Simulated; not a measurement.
# AlAu in the L11 ordering: electron–phonon coupling and resistivity, part 2 of 2

Each step names its level of theory.

So far, coupling constant λ: step 5 (resistivity: q 2×2×2, k 6×6×6, scattering 12×12×12) 0.567. Also resistivity at 300 K (μΩ cm): step 5 8.91.

The structure was built from a prototype and need not be the compound's stable phase.

**8. Couplings at the supercell's wavevectors: RPBE at the same cell**

Displaced supercells give the couplings at their own wavevectors under any functional, without linear response.

This step: DFT RPBE, scalar-relativistic, plane waves, PAW.

input.yaml

```yaml
crystal:
  lattice:
    - [3.8088469619, 1.5727054072, 1.5727054072]
    - [1.5727054072, 3.8088469619, 1.5727054072]
    - [1.5727054072, 1.5727054072, 3.8088469619]
  atoms:
    - { symbol: Al, position: [0.0, 0.0, 0.0] }
    - { symbol: Au, position: [0.5, 0.5, 0.5] }
kpoints:
  mp_grid: { grid: [10, 10, 10] }
hamiltonian:
  xc: rpbe
scf:
  occupations: { method: methfessel_paxton, width: 0.2 }
output:
  eigenvalues: true
phonons:
  method: fd
  supercell: [2, 2, 2]
  temperatures: { t_max: 1000, t_step: 50 }
  qpath:
    path:
      - [[0.0, 0.0, 0.0], [0.5, 0.5, 0.5], [0.79886853, 0.20113147, 0.5]]
      - [[0.5, -0.20113147, 0.20113147], [0.5, 0.0, 0.0], [0.0, 0.0, 0.0], [0.35056573, -0.35056573, 0.0]]
      - [[0.64943427, 0.0, 0.35056573], [0.5, 0.0, 0.5], [0.0, 0.0, 0.0]]
    npoints: 10
  commensurate_couplings: { mesh: [12, 12, 12] }
```

On the command line:

```bash
$ dft run input.yaml --threads 4 --pin off --max-ram 8192MiB --backend cpu --events-out ev --progress --plain --runs-dir out
```

Wall time 64 s (4 threads of Arm Neoverse V2, shared host); peak memory 1.7 GiB; 4.1 min of CPU time.

Numbers from this step:

```
zero point energy                                 : 0.05048 eV/cell
highest frequency, solved or plainly interpolated : 286.3 cm⁻¹
Debye temperature (second moment)                 : 292 K
```

At the supercell's wavevectors; few wavevectors, no converged lambda. Couplings at the supercell's wavevectors:

| channel | q1 | q2 | q3 | star | mode | omega (meV) | lambda, width 0.149 eV | lambda, width 0.298 eV | <D²> (eV/Å)², width 0.149 eV | <D²> (eV/Å)², width 0.298 eV |
| --- | --- | --- | --- | --- | --- | --- | --- | --- | --- | --- |
| 1 | 0 | 0 | 0 | 1 | 4 | 17.81 | 0.005454 | 0.007093 | 0.004588 | 0.01127 |
| 1 | 0 | 0 | 0 | 1 | 5 | 17.81 | 0.005454 | 0.007093 | 0.004588 | 0.01127 |
| 1 | 0 | 0 | 0 | 1 | 6 | 29.43 | 0.007373 | 0.01999 | 0.01694 | 0.0868 |
| 1 | 0 | 0 | 0.5 | 3 | 1 | 7.409 | 0.02045 | 0.08971 | 0.1452 | 0.7414 |
| 1 | 0 | 0 | 0.5 | 3 | 2 | 9.054 | 0.02272 | 0.04322 | 0.2409 | 0.5334 |
| 1 | 0 | 0 | 0.5 | 3 | 3 | 12.51 | 0.04485 | 0.0313 | 0.9086 | 0.7378 |
| 1 | 0 | 0 | 0.5 | 3 | 4 | 19.73 | 0.1514 | 0.07756 | 1.044 | 0.6227 |
| 1 | 0 | 0 | 0.5 | 3 | 5 | 27.46 | 0.04342 | 0.1389 | 0.5801 | 2.159 |
| 1 | 0 | 0 | 0.5 | 3 | 6 | 33.05 | 0.02671 | 0.03292 | 0.5173 | 0.7418 |
| 1 | 0 | 0.5 | 0.5 | 3 | 1 | 5.824 | 0.3805 | 0.1211 | 0.7434 | 0.4125 |
| 1 | 0 | 0.5 | 0.5 | 3 | 2 | 6.537 | 0.02342 | 0.034 | 0.06512 | 0.1648 |
| 1 | 0 | 0.5 | 0.5 | 3 | 3 | 7.622 | 9.72e-4 | 0.006093 | 0.003467 | 0.03786 |
| 1 | 0 | 0.5 | 0.5 | 3 | 4 | 19.56 | 0.2039 | 0.07139 | 1.141 | 0.6963 |
| 1 | 0 | 0.5 | 0.5 | 3 | 5 | 28.24 | 0.03805 | 0.0618 | 0.421 | 1.192 |
| 1 | 0 | 0.5 | 0.5 | 3 | 6 | 31.34 | 0.00163 | 0.003968 | 0.02366 | 0.1004 |
| 1 | 0.5 | 0.5 | 0.5 | 1 | 1 | 7.029 | 0.158 | 0.111 | 0.2657 | 0.3403 |
| 1 | 0.5 | 0.5 | 0.5 | 1 | 2 | 7.029 | 0.158 | 0.111 | 0.2657 | 0.3403 |
| 1 | 0.5 | 0.5 | 0.5 | 1 | 3 | 11.47 | 0.08802 | 0.04528 | 0.394 | 0.3695 |
| 1 | 0.5 | 0.5 | 0.5 | 1 | 4 | 19.14 | 0.02013 | 0.01527 | 0.0344 | 0.04757 |
| 1 | 0.5 | 0.5 | 0.5 | 1 | 5 | 19.14 | 0.02013 | 0.01527 | 0.0344 | 0.04757 |
| 1 | 0.5 | 0.5 | 0.5 | 1 | 6 | 35.5 | 0.4837 | 0.163 | 2.843 | 1.747 |

At the supercell's wavevectors; few wavevectors, no converged lambda. The same on a denser k mesh:

| channel | q1 | q2 | q3 | star | mode | omega (meV) | lambda, width 0.149 eV | lambda, width 0.298 eV | <D²> (eV/Å)², width 0.149 eV | <D²> (eV/Å)², width 0.298 eV |
| --- | --- | --- | --- | --- | --- | --- | --- | --- | --- | --- |
| 1 | 0 | 0 | 0 | 1 | 4 | 17.81 | 3.86e-5 | 0.002623 | 3.38e-5 | 0.004402 |
| 1 | 0 | 0 | 0 | 1 | 5 | 17.81 | 3.86e-5 | 0.002623 | 3.38e-5 | 0.004402 |
| 1 | 0 | 0 | 0 | 1 | 6 | 29.43 | 2.41e-4 | 0.01529 | 5.75e-4 | 0.07007 |
| 1 | 0 | 0 | 0.5 | 3 | 1 | 7.409 | 0.02695 | 0.106 | 0.2938 | 0.7848 |
| 1 | 0 | 0 | 0.5 | 3 | 2 | 9.054 | 0.06085 | 0.05958 | 0.9904 | 0.6585 |
| 1 | 0 | 0 | 0.5 | 3 | 3 | 12.51 | 0.02966 | 0.0328 | 0.9224 | 0.6924 |
| 1 | 0 | 0 | 0.5 | 3 | 4 | 19.73 | 0.017 | 0.05025 | 0.1801 | 0.3614 |
| 1 | 0 | 0 | 0.5 | 3 | 5 | 27.46 | 0.1143 | 0.2421 | 2.343 | 3.371 |
| 1 | 0 | 0 | 0.5 | 3 | 6 | 33.05 | 0.02039 | 0.0396 | 0.6059 | 0.7992 |
| 1 | 0 | 0.5 | 0.5 | 3 | 1 | 5.824 | 0.1857 | 0.1317 | 0.2828 | 0.3011 |
| 1 | 0 | 0.5 | 0.5 | 3 | 2 | 6.537 | 0.02139 | 0.04581 | 0.04634 | 0.149 |
| 1 | 0 | 0.5 | 0.5 | 3 | 3 | 7.622 | 0.01481 | 0.02299 | 0.04115 | 0.09592 |
| 1 | 0 | 0.5 | 0.5 | 3 | 4 | 19.56 | 0.1755 | 0.07 | 0.7653 | 0.4584 |
| 1 | 0 | 0.5 | 0.5 | 3 | 5 | 28.24 | 0.07309 | 0.101 | 0.6302 | 1.308 |
| 1 | 0 | 0.5 | 0.5 | 3 | 6 | 31.34 | 0.008094 | 0.01277 | 0.09156 | 0.217 |
| 1 | 0.5 | 0.5 | 0.5 | 1 | 1 | 7.029 | 0.105 | 0.1167 | 0.3644 | 0.4827 |
| 1 | 0.5 | 0.5 | 0.5 | 1 | 2 | 7.029 | 0.105 | 0.1167 | 0.3644 | 0.4827 |
| 1 | 0.5 | 0.5 | 0.5 | 1 | 3 | 11.47 | 0.06388 | 0.02817 | 0.5898 | 0.3101 |
| 1 | 0.5 | 0.5 | 0.5 | 1 | 4 | 19.14 | 0.004112 | 0.005882 | 0.01449 | 0.02472 |
| 1 | 0.5 | 0.5 | 0.5 | 1 | 5 | 19.14 | 0.004112 | 0.005882 | 0.01449 | 0.02472 |
| 1 | 0.5 | 0.5 | 0.5 | 1 | 6 | 35.5 | 0.08246 | 0.06405 | 0.9994 | 0.9257 |

Among the solved wavevectors the lowest mode, translations apart, is 47 cm⁻¹, so these are real on this k mesh.

**9. Relaxing tightly for phonons (PBE, JTH PAW)**

The cell is relaxed at this level, with tight thresholds.

This step: DFT PBE, scalar-relativistic, plane waves, JTH PAW.

input.yaml

```yaml
crystal:
  lattice:
    - [3.8085384498, 1.5726681666, 1.5726681666]
    - [1.5726681666, 3.8085384498, 1.5726681666]
    - [1.5726681666, 1.5726681666, 3.8085384498]
  atoms:
    - { symbol: Al, position: [0.0, 0.0, 0.0] }
    - { symbol: Au, position: [0.5, 0.5, 0.5] }
kpoints:
  mp_grid: { grid: [12, 12, 12] }
hamiltonian:
  xc: pbe
  pseudopotentials: { kind: paw, source: jth }
scf:
  occupations: { method: methfessel_paxton, width: 0.2 }
output:
  forces: true
  stress: true
  eigenvalues: true
relax:
  adjacent_minimum: "off"
  f_tol: 0.001
  max_steps: 60
  cell: { stress_tol: 0.01 }
```

Wall time 13 s (4 threads); peak memory 0.49 GiB.

Relaxation path:

| step | energy less that of the first step (eV) | largest force component (eV/Å) | pressure (GPa) | volume (Å³) |
| --- | --- | --- | --- | --- |
| 1 | 0.0000 | 0.0000 | -0.05 | 34.76 |
| 2 | 0.0000 | 0.0000 | 0.02 | 34.75 |
| 3 | 0.0000 | 0.0000 | -0.01 | 34.77 |
| 4 | 0.0000 | 0.0000 | 0.00 | 34.76 |
| 5 | 0.0000 | 0.0000 | 0.00 | 34.76 |

The log counts 1 steps on a newly chosen plane-wave basis, not all of them marked here; energy and pressure can jump at such steps.

| conventional cell, symmetrised | before | after | change |
| --- | --- | --- | --- |
| a (Å) | 3.162 | 3.164 | +0.1 % |
| b (Å) | 3.162 | 3.164 | +0.1 % |
| c (Å) | 12.044 | 12.031 | -0.1 % |
| volume (Å³/atom) | 17.38 | 17.38 | +0.0 % |

The relaxed structure:

```xyz
2
Lattice="3.8069 1.5697 1.5697 1.5697 3.8069 1.5697 1.5697 1.5697 3.8069" Properties=species:S:1:pos:R:3 pbc="T T T"
Al    0.0000    0.0000    0.0000
Au    3.4731    3.4731    3.4731
```

Numbers from this step:

```
pressure        : -2.20e-8 GPa
volume per atom : 17.38 Å³
```

The largest force is now zero by symmetry and the largest stress component 3.5e-6 GPa, small enough for phonons.

**10. Resistivity: JTH PAW files, finite displacements, step 0.005 Å**

Another set of potentials is tried, at its own relaxed cell, which can differ from that of the runs before.

input.yaml

```yaml
crystal:
  lattice:
    - [3.806851586, 1.569717636, 1.569717636]
    - [1.569717636, 3.806851586, 1.569717636]
    - [1.569717636, 1.569717636, 3.806851586]
  atoms:
    - { symbol: Al, position: [0.0, 0.0, 0.0] }
    - { symbol: Au, position: [0.5, 0.5, 0.5] }
kpoints:
  mp_grid: { grid: [6, 6, 6] }
hamiltonian:
  xc: pbe
  pseudopotentials: { kind: paw, source: jth }
scf:
  occupations: { method: methfessel_paxton, width: 0.2 }
output:
  eigenvalues: true
phonons:
  method: fd
  supercell: [2, 2, 2]
  temperatures: { t_max: 1000, t_step: 50 }
  qpath:
    path:
      - [[0.0, 0.0, 0.0], [0.5, 0.5, 0.5], [0.79875872, 0.20124128, 0.5]]
      - [[0.5, -0.20124128, 0.20124128], [0.5, 0.0, 0.0], [0.0, 0.0, 0.0], [0.35062064, -0.35062064, 0.0]]
      - [[0.64937936, 0.0, 0.35062064], [0.5, 0.0, 0.5], [0.0, 0.0, 0.0]]
    npoints: 10
  electrical_resistivity:
    mesh: [12, 12, 12]
    temperatures: [20.0, 50.0, 77.0, 100.0, 150.0, 200.0, 300.0, 400.0, 600.0, 800.0]
  electron_occupations: "off"
  amplitude: 0.005
```

Wall time 58 s (4 threads); peak memory 1.7 GiB.

This step gave:

```yaml
zero_point_energy: 0.04936 eV/cell
highest_frequency_solved_or_plainly_interpolated: 276.4 cm⁻¹
debye_temperature_second_moment: 286 K
resistivity_at_300_k: 8.78 μΩ cm, mean of the axes
coupling_constant_lambda: 0.5637
density_of_states_at_the_fermi_level: 0.357 states/eV a spin and cell
log_mean_phonon_energy_omega_log: 10.94 meV
transport_coupling_constant_lambda_tr: 0.5658, 0.5658, 0.5658 (xx, yy, zz)
drude_plasma_energy: 8.652, 8.652, 8.652 eV (xx, yy, zz)
resistivity_times_mean_free_path: 7.937, 7.937, 7.937 × 10⁻¹⁶ Ω m² (xx, yy, zz)
second_moment_phonon_energy_omega: 16.81 meV, from the broadened α²F curve
coupling_lambda_by_branch: 0.148, 0.127, 0.0643, 0.0493, 0.14, 0.0357 (branches by rank of frequency)
```

The Eliashberg function α²F has structure finer than the step of the table below, so its rows give means over 1 meV, whole bins alone (the curve runs from 0.134 to 34.1 meV). Peaks (meV: height): α²F 7.1: 0.397, 25.8: 0.581, 31.5: 0.299; α²F tr 7.1: 0.460, 19.9: 0.235, 25.8: 0.48, 31.5: 0.264.

Eliashberg function α²F against phonon energy; means over each step:

| phonon energy (meV) | α²F | α²F tr |
| --- | --- | --- |
| 1 | 3.9e-4 | 1.7e-4 |
| 2 | 0.00642 | 0.00343 |
| 3 | 0.0191 | 0.0145 |
| 4 | 0.0406 | 0.0387 |
| 5 | 0.0845 | 0.0950 |
| 6 | 0.212 | 0.252 |
| 7 | 0.340 | 0.389 |
| 8 | 0.199 | 0.209 |
| 9 | 0.102 | 0.124 |
| 10 | 0.0823 | 0.0976 |
| 11 | 0.0457 | 0.0515 |
| 12 | 0.00807 | 0.00919 |
| 13 | 0 | 0 |
| 14 | 0 | 0 |
| 15 | 0 | 0 |
| 16 | 0 | 0 |
| 17 | 0 | 0 |
| 18 | 0.0162 | 0.0139 |
| 19 | 0.0935 | 0.0934 |
| 20 | 0.206 | 0.204 |
| 21 | 0.169 | 0.147 |
| 22 | 0.169 | 0.141 |
| 23 | 0.183 | 0.153 |
| 24 | 0.189 | 0.157 |
| 25 | 0.383 | 0.312 |
| 26 | 0.555 | 0.454 |
| 27 | 0.272 | 0.214 |
| 28 | 0.00163 | 0.00133 |
| 29 | 0.00386 | 0.00318 |
| 30 | 0.0413 | 0.0377 |
| 31 | 0.209 | 0.196 |
| 32 | 0.227 | 0.178 |
| 33 | 0.0662 | 0.0469 |

The crystal's axes are tilted against x, y and z, so components by x, y and z mix them. By its own test the run is not converged in the mesh. λ = 0.564 and 8.78 μΩ cm at 300 K, against 0.567 and 8.91 in the run with q 2×2×2, k 6×6×6, scattering 12×12×12 (-0.5 % and -1.5 %). The run's own test puts 26 % between its two finest meshes on the component of the resistivity at 300 K that moves most, more than that change; on the next coarser mesh the mean ρ changes by -0.6 % between the two runs, against -1.5 % on the finest.

**11. What came out**

| Item | Value |
| --- | --- |
| run | PBE, q 2×2×2, k 6×6×6, scattering 12×12×12 |
| coupling constant λ | 0.567 |
| log mean phonon energy ħω_log | 10.9 meV |
| states at the Fermi level | 0.358 states/eV/spin/cell |
| resistivity at 300 K, principal values | 7.38, 9.68, 9.68 μΩ cm |
| Drude plasma energy | 8.62 eV |
| resistivity times mean free path | 7.96 × 10⁻¹⁶ Ω m² |
| change between its two finest scattering meshes | λ 6 %, resistivity at 300 K 25 % |
| time of that run | 47 s |
| mean coupling λ at the supercell's wavevectors, RPBE, k 10×10×10, width 0.298 eV | 0.371; 0.440 on the denser mesh 12×12×12 |

What this shows: On the last rung that gave a resistivity at the base settings (q 2×2×2, k 6×6×6, scattering 12×12×12), AlAu in the L11 ordering has λ = 0.57 and a phonon-limited resistivity of 8.91 μΩ cm at 300 K. Couplings at a small supercell's wavevectors rest on few pairs of levels; they show trends and are no converged coupling constant. The coupling constant from the curve is λ = 0.57; modes below 8.38 meV give half. The coupling is moderate (λ = 0.57), so phonons raise the electrons' mass at the Fermi surface by about 57 %. Values of ρ(T) under 50 K rest on the softest modes, mostly interpolated ones, and are the least sure of the table. The high-temperature form ρ = 2π k_B T λ_tr/(ħ ε₀ ω_p²) gives 9.26 μΩ cm along x at 300 K, against 8.91 from the Boltzmann equation. The three lowest branches give 60 % of λ. By the run's own test, which takes the component that moves most, the resistivity at 300 K moves by 25 % between its two finest scattering meshes, so it is not converged. In the run quoted no mode is imaginary at the wavevectors of the 2×2×2 mesh; wavevectors off that mesh are interpolated. On the same meshes, JTH PAW files, finite displacements, step 0.005 Å moves λ from 0.567 to 0.564 and the resistivity at 300 K from 8.91 to 8.78 μΩ cm. Only scattering by harmonic phonons counts; impurities, grain boundaries and thermal expansion are left out. Spin–orbit coupling, left out here, matters for Au. The crystal's axes are tilted against x, y and z, so components by x, y and z (plasma energy, λ_tr, Hall coefficient) mix them and can look isotropic. The structure was built by hand as an ordered model, and its stability against other phases was not tested.

[Logs are printed without paths, hosts, clocks, repeated set-up lines and the standing remarks that a program may print on its own settings, such as how far it seeks lower states.]

[Hosts, paths, dates, database ids (printed as entryN), source tags and the programs' standing remarks are cut or masked in the printed files.]
